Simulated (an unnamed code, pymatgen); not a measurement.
## LiZn4As3: calculated diffraction lines

Space group P4/mmm (no. 123), a = 4.1050 Å, c = 9.8001 Å.

| site | atom | x | y | z |
| --- | --- | --- | --- | --- |
| 1a | As | 0 | 0 | 0 |
| 2h | As | 1/2 | 1/2 | 0.6781 |
| 4i | Zn | 1/2 | 0 | 0.8281 |
| 1b | Li | 0 | 0 | 1/2 |

A made-up structure: cell and coordinates come from a PBE relaxation of a made-up starting structure.

Give the powder pattern for neutrons of λ = 2.0775 Å, 2θ from 10° to 90° (lines of intensity 2 or more; no thermal factor).

```
2θ (°)   d (Å)      I  hkl
12.169  9.8001   42.1  001
24.478  4.9001   15.3  002
29.316  4.1050    6.0  100
31.846  3.7862   29.1  101
38.551  3.1467   16.6  102
43.830  2.7831    5.1  111
49.157  2.4974    5.6  112
57.204  2.1698  100.0  113
59.174  2.1038    3.0  104
60.808  2.0525   38.8  200
62.272  2.0089    8.2  201
66.555  1.8931   10.7  202
67.396  1.8722    4.3  114
68.920  1.8358    2.8  210
70.293  1.8044   15.6  211
71.928  1.7687   13.0  105
74.348  1.7191   11.8  212
78.982  1.6334   12.6  006
79.506  1.6244    8.6  115
89.990  1.4691    3.6  214
```

The strongest lines are 113 at 57.20°, 001 at 12.17° and 200 at 60.81°. These are simulated lines (pymatgen; kinematic powder neutron diffraction, constant wavelength, bound coherent scattering lengths of natural elements, Lorentz factor 1/(sin² θ cos θ), nuclear scattering alone).

Intensity goes as |F|² × multiplicity × Lorentz factor, with F = Σ b exp(−B s²) × Σ exp 2πi(hx + ky + lz) over the elements, s = sin θ/λ (b in fm):

| hkl | s (Å⁻¹) | As: b·T × phase sum | Zn: b·T × phase sum | Li: b·T × phase sum | abs F | m | L | I |
| --- | --- | --- | --- | --- | --- | --- | --- | --- |
| 113 | 0.230 | 6.58 × (2.95) | 5.68 × (3.98) | -1.90 × (-1.00) | 43.9 | 8 | 5.0 | 100.0 |
| 100 | 0.122 | 6.58 × (-1.00) | 5.68 × (0.00) | -1.90 × (1.00) | 8.5 | 4 | 16.1 | 6.0 |
| 114 | 0.267 | 6.58 × (0.53) | 5.68 × (1.53) | -1.90 × (1.00) | 10.3 | 8 | 3.9 | 4.3 |

For 113, |F| is 99 % of what all atoms in phase would give; for 100 it is 19 %.

Measured cost of the runs behind these results (LiZn4As3), all on 4 threads of AMD EPYC 7R13 (Zen 3), shared host:

| program | run | level | atoms | k-mesh | cutoff | wall time |
| --- | --- | --- | --- | --- | --- | --- |
| pymatgen | neutron powder pattern | – | – | – | – | 1.2 s |
| unnamed code | cell relaxation | PBE | 8 | 7×7×3 | 420 eV | 21 s |

[Logs are printed without paths, hosts, clocks, repeated set-up lines and the standing remarks that a program may print on its own settings, such as how far it seeks lower states.]

[A formula made up here can match a known compound.]
